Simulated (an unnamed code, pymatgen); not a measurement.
# Indexing a powder pattern

A single-phase powder gives the lines below with Ag Kα (mean) X-rays, λ = 0.560885 Å. It contains Ga and Be. Its calculated density is 4.50 g/cm³.

The pattern is calculated, not measured: kinematic powder X-ray diffraction, neutral independent atoms without anomalous dispersion, Lorentz-polarisation factor of an unpolarised beam without monochromator (pymatgen; no thermal factor). Listed are lines of intensity 0.5 or more between 1° and 20°.

```tsv
2θ (°)	I
6.308	15.8
8.831	6.6
8.905	7.6
9.018	66.7
10.920	31.9
12.554	56.9
12.635	5.5
12.687	6.5
14.014	17.3
14.252	2.5
15.478	100.0
16.830	9.9
17.715	14.9
17.864	17.4
18.093	16.7
18.962	2.1
19.001	7.5
19.859	0.9
19.911	13.5
19.960	1.6
```

Find the lattice, the cell and the symmetry.

The lines index on orthorhombic axes, where 1/d² = h²/a² + k²/b² + l²/c². Least squares over the listed lines gives 1/a² = 0.019647, 1/b² = 0.018841 and 1/c² = 0.076628 Å⁻².

```
2θ (°)  1/d² obs  hkl  1/d² calc
 6.308   0.03849  110    0.03849
 8.831   0.07536  020    0.07536
 8.905   0.07663  001    0.07663
 9.018   0.07858  200    0.07859
10.920   0.11512  111    0.11512
12.554   0.15200  021    0.15199
12.635   0.15396  220    0.15395
12.687   0.15522  201    0.15522
14.014   0.18922  130    0.18921
14.252   0.19567  310    0.19567
15.478   0.23057  221    0.23058
16.830   0.27230  311    0.27229
17.715   0.30146  040    0.30145
17.864   0.30651  002    0.30651
18.093   0.31435  400    0.31436
18.962   0.34499  112    0.34500
19.001   0.34640  330    0.34639
19.859   0.37807  041    0.37808
19.911   0.38003  240    0.38004
19.960   0.38188  022    0.38187
```

Cell: a = 7.1343 Å, b = 7.2854 Å, c = 3.6125 Å; volume 187.8 Å³. The axes may be named in another order, which changes the symbols below.

All indices obey h+k=2n, so the lattice is C-centred (C). The space group sets no further condition on zones or rows. Absences alone leave C222, Cmm2, C2mm, Cm2m and Cmmm; intensities must choose among them.

The cell's mass is ρV/1.6605 = 508 u, which 2 × Be5Ga3 (254.23 u each) matches.

Structure used (Be₅Ga₃, Cmmm (no. 65)):

```
site  atom       x       y    z
  4j    Ga     1/2  0.2716  1/2
  2b    Ga     1/2       0    0
  4h    Be  0.7548       0  1/2
  4e    Be     1/4     3/4    0
  2a    Be       0       0    0
```

The structure is made up (other elements in a known structure type) and was relaxed with DFT (PBE) in that symmetry; it need not be stable.

Wall times of the underlying runs (Be5Ga3), all on 4 threads of Intel Xeon at 2.60GHz (Ice Lake), shared host:

| program | run | level | atoms | k-mesh | cutoff | wall time |
| --- | --- | --- | --- | --- | --- | --- |
| pymatgen | X-ray powder pattern | – | – | – | – | 1.2 s |
| unnamed code | cell relaxation | PBE | 8 | 6×6×7 | 420 eV | 19 s |

[Logs are printed without paths, hosts, clocks, repeated set-up lines and the standing remarks that a program may print on its own settings, such as how far it seeks lower states.]

[A formula made up here can match a known compound.]
